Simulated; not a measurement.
# One crystal, many levels of theory: ZrSe2 (1T monolayer)

Wanted: a ladder of band gaps for ZrSe2 (1T monolayer), cheapest first.

Main program and level: unnamed code; density functionals, hybrids and G0W0, plane waves, PAW.

Report form: the programs' logs are mostly left out.

In doubt: masses and optical values from hybrid runs of this build are listed as unsure (step 6), which bears on the screening that GW takes from such a start.

## (1) The starting structure

The cell holds 3 atoms: 1 Zr and 2 Se. Cell: a = 3.718 Å, b = 3.718 Å, c = 29.400 Å, α = 90.0°, β = 90.0°, γ = 120.0°. Vacuum lies along c.

The structure was relaxed with LDA. The runs that relaxed it are not among those shown. The default PAW set here is soft_2. Its files were made with PBE. The Coulomb interaction is cut off across the vacuum.

## (2) LDA on the 6×6×1 mesh

Levels along a band path, at the cheap level, show where the edges lie and whether the meshes to come will hold them.

This step: DFT, LDA, plane waves, PAW.

input.yaml

```yaml
crystal:
  lattice:
    - [3.7181811672, 0.0, 0.0]
    - [-1.8590905836, 3.2200393467, 0.0]
    - [0.0, 0.0, 29.4]
  atoms:
    - { symbol: Zr, position: [0.0, 0.0, 0.5] }
    - { symbol: Se, position: [0.3333333333, 0.6666666667, 0.5531120777] }
    - { symbol: Se, position: [0.6666666667, 0.3333333333, 0.4468879223] }
  periodic: [true, true, false]
kpoints:
  mp_grid: { grid: [6, 6, 1] }
  band_path:
    path:
      - [0, 0, 0]
      - [0.5, 0, 0]
      - [0.3333333333333, 0.3333333333333, 0]
      - [0, 0, 0]
    npoints: 10
hamiltonian:
  xc: lda
scf:
  occupations: { method: fermi_dirac, width: 0.02 }
  n_extra_bands: 5
output:
  eigenvalues: true
  forces: true
  stress: true
  write_density: true
  write_potential: true
  elf: true
  volumetric_format: npy
```

Run with:

```console
> dft run input.yaml --threads 4 --pin off --max-ram 17510MiB --backend cpu --events-out ev --progress --plain --runs-dir out
```

Run time: 3.6 s. Hardware: 4 threads of Arm Neoverse V1, shared host; peak memory 0.63 GiB.

This step gave:

| Item | Value |
| --- | --- |
| filled bands | 22 |
| gap | 0.2934 eV |
| valence top at | Γ |
| conduction bottom at | M |
| least direct gap | 0.9996 eV |
| cell height | 29.4 Å |
| thickness between outer atoms | 3.123 Å |
| ionisation potential (top face) | 5.680 eV |
| electron affinity (top face) | 5.387 eV |

The gap is indirect, with the least direct gap 0.71 eV higher.

## (3) LDA+SOC on the 6×6×1 mesh

Spin-orbit coupling can split or shift the edges; a non-collinear run measures by how much.

This step: DFT, LDA with spin-orbit coupling, plane waves, PAW.

input.yaml, the sections that differ from step 2:

```yaml
kpoints:
  mp_grid: { grid: [6, 6, 1] }
  band_path:
    path: [[0.0, 0.0, 0.0], [0.5, 0.0, 0.0], [0.3333333333, 0.3333333333, 0.0]]
    npoints: 1
scf:
  occupations: { method: fermi_dirac, width: 0.02 }
  n_extra_bands: 10
magnetization:
  noncollinear: true
  spin_orbit: true
output:
  eigenvalues: true
  forces: true
  stress: true
# crystal, hamiltonian: as in step 2
```

Elapsed: 12 s, on 4 threads; peak memory 1.4 GiB.

Numbers from this step:

- gap: 0.1319 eV
- valence top at: Γ
- conduction bottom at: M
- least direct gap: 0.8319 eV
- cell height: 29.4 Å
- thickness between outer atoms: 3.123 Å
- ionisation potential (top face): 5.514 eV
- electron affinity (top face): 5.382 eV

The gap stands −0.16 eV against LDA.

## (4) HSE06 on the 6×6×1 mesh

HSE06 mixes in a quarter of exact exchange at short range. Exchange couples all pairs of k points, which makes a full band path dear, so levels are read on the mesh and at chosen points.

This step: DFT, HSE06, plane waves, PAW.

input.yaml, the sections that differ from step 3:

```yaml
hamiltonian:
  xc: hse06
scf:
  occupations: { method: fixed }
  n_extra_bands: 5
output:
  eigenvalues: true
# crystal, kpoints: as in step 3
# magnetization: removed
```

The job ended after 69 s (4 threads; peak memory 5 GiB).

Numbers from this step:

| Property | Result |
| --- | --- |
| gap | 1.023 eV |
| valence top at | Γ |
| conduction bottom at | M |
| least direct gap | 1.830 eV |
| ionisation potential (top face) | 6.008 eV |
| electron affinity (top face) | 4.985 eV |

The gap stands +0.73 eV against LDA.

## (5) G0W0@LDA, 6×6×1 mesh, 418 empty bands, screening to 65 eV

Now the one-shot GW correction: screening in the RPA, then the self-energy of the levels asked for.

This step: G0W0 on LDA, plane waves, PAW.

input.yaml, as its differences from that of step 4:

```diff
@@ -12,11 +12,12 @@
   mp_grid: { grid: [6, 6, 1] }
-  band_path:
-    path: [[0.0, 0.0, 0.0], [0.5, 0.0, 0.0], [0.3333333333, 0.3333333333, 0.0]]
-    npoints: 1
 hamiltonian:
-  xc: hse06
+  xc: lda
 scf:
   occupations: { method: fixed }
-  n_extra_bands: 5
-output:
-  eigenvalues: true
+  convergence: { dr2_threshold: 1.0e-10 }
+gw:
+  n_empty_bands: 418
+  ecut_chi: 65.0
+  qp_bands: [v2, c2]
+  qp_kpoints: band_edges
+  screening: { model: contour_deformation }
```

Wall time 2.3 min (4 threads); peak memory 2.6 GiB.

Numbers from this step:

```
bands summed                                 : 440
plane waves in the screening matrix          : 465
G0W0 gap on the mesh                         : 1.020 eV
k of the valence top                         : 0, 0, 0
k of the conduction bottom                   : 0, -0.5, 0
starting gap on the mesh                     : 0.2933 eV
least direct G0W0 gap on the computed points : 1.831 eV
```

The gap on the mesh goes from 0.29 eV to 1.02 eV, a correction of +0.73 eV. Between the two edge states, bare exchange in place of the xc potential would open the gap by 6.14 eV, and correlation takes back 5.41 eV.

## (6) G0W0@HSE06, 6×6×1 mesh, 194 empty bands, screening to 39 eV

One-shot GW remembers its start. Another functional's orbitals and levels show by how much. Bands and cutoff are not those of the step before, so part of the change comes from them.

This step: G0W0 on HSE06, plane waves, PAW.

input.yaml, as its differences from that of step 5:

```diff
@@ -13,9 +13,8 @@
 hamiltonian:
-  xc: lda
+  xc: hse06
 scf:
   occupations: { method: fixed }
-  convergence: { dr2_threshold: 1.0e-10 }
 gw:
-  n_empty_bands: 418
-  ecut_chi: 65.0
+  n_empty_bands: 194
+  ecut_chi: 39
   qp_bands: [v2, c2]
```

Wall time 4.1 min (4 threads); peak memory 8.4 GiB.

This step gave:

```yaml
bands_summed: 216
plane_waves_in_the_screening_matrix: 167
g0w0_gap_on_the_mesh: 1.461 eV
k_of_the_valence_top: 0, 0, 0
k_of_the_conduction_bottom: 0, -0.5, 0
starting_gap_on_the_mesh: 1.023 eV
least_direct_g0w0_gap_on_the_computed_points: 2.328 eV
```

Against the run with 6×6×1 mesh, 418 empty bands, screening to 65 eV on LDA, the gap moves by +0.44 eV, while the start moved by +0.73 eV.

## (7) Gap and cost by level

Times are wall times on 4 threads of Arm Neoverse V1, shared host, good to a factor of about two. G0W0 rows are gaps on the mesh, lowered by the amount that the mesh misses the start's edges, a rough step that assumes the same correction there, and left as they are where G0W0 moved an edge. Each GW time includes its own self-consistent start, and the row with a band path holds that path's cost.

| level | mesh | empty bands, cutoff | gap (eV) | least direct gap (eV) | time |
| --- | --- | --- | --- | --- | --- |
| LDA | 6×6×1 | - | 0.29 | 1.00 | 3.6 s |
| LDA+SOC | 6×6×1 | - | 0.13 | 0.83 | 12 s |
| HSE06 | 6×6×1 | - | 1.02 | 1.83 | 69 s |
| G0W0@LDA | 6×6×1 | 418, 65 eV | 1.02 | - | 2.3 min |
| G0W0@HSE06 | 6×6×1 | 194, 39 eV | 1.46 | - | 4.1 min |

## (8) What came out

```json
{
 "LDA": "0.29 eV",
 "LDA+SOC": "0.13 eV",
 "HSE06": "1.02 eV",
 "G0W0@LDA": "1.02 eV (440 bands)",
 "G0W0@HSE06": "1.46 eV (216 bands)",
 "how G0W0 is read": "gap on the mesh, lowered by the amount that the mesh misses the start's edges, a rough step that assumes the same correction there",
 "known limits": "not at the basis limit; coarse mesh for a sheet; no spin-orbit coupling"
}
```

The lowest rung within 0.25 eV of G0W0@LDA is HSE06 (1.02 eV), though that yardstick moves with the start of G0W0. Of the functionals, HSE06 lies nearest G0W0@LDA (+0.004 eV), at 0.49 times its time. The G0W0 values span 0.44 eV over their starting points, which themselves span 0.73 eV; the highest and lowest are at different counts of bands, so the spread is not like for like. Spin-orbit coupling changes the LDA gap by −0.16 eV; only rows marked SOC hold it. The G0W0 rows differ in bands and cutoff, so their differences hold a basis part of either sign. Bands and cutoff are finite, so the gap is not at the basis limit. The miss can reach some tenths of an eV and take either sign; the mesh is an error of its own. Mesh or cutoff lie under what a gap needs, so these runs test behaviour and cost; their gaps are not to be quoted. The mesh in the plane is coarse for a sheet; gap and any exciton binding can still move on denser ones.

[Paths, hosts, dates, memory and timing lines, banners, echoed tables and standing remarks are left out of the program output.]

[Logs are printed without paths, hosts, clocks, repeated set-up lines and the standing remarks that a program may print on its own settings, such as how far it seeks lower states.]

[Runs of the session that timed out or met a known fault of the program may be left out.]

[Cells called generated may have been cut or substituted from an entry of the Crystallography Open Database or the Materials Project.]

[Hosts, paths, dates, database ids (printed as entryN), source tags and the programs' standing remarks are cut or masked in the printed files.]
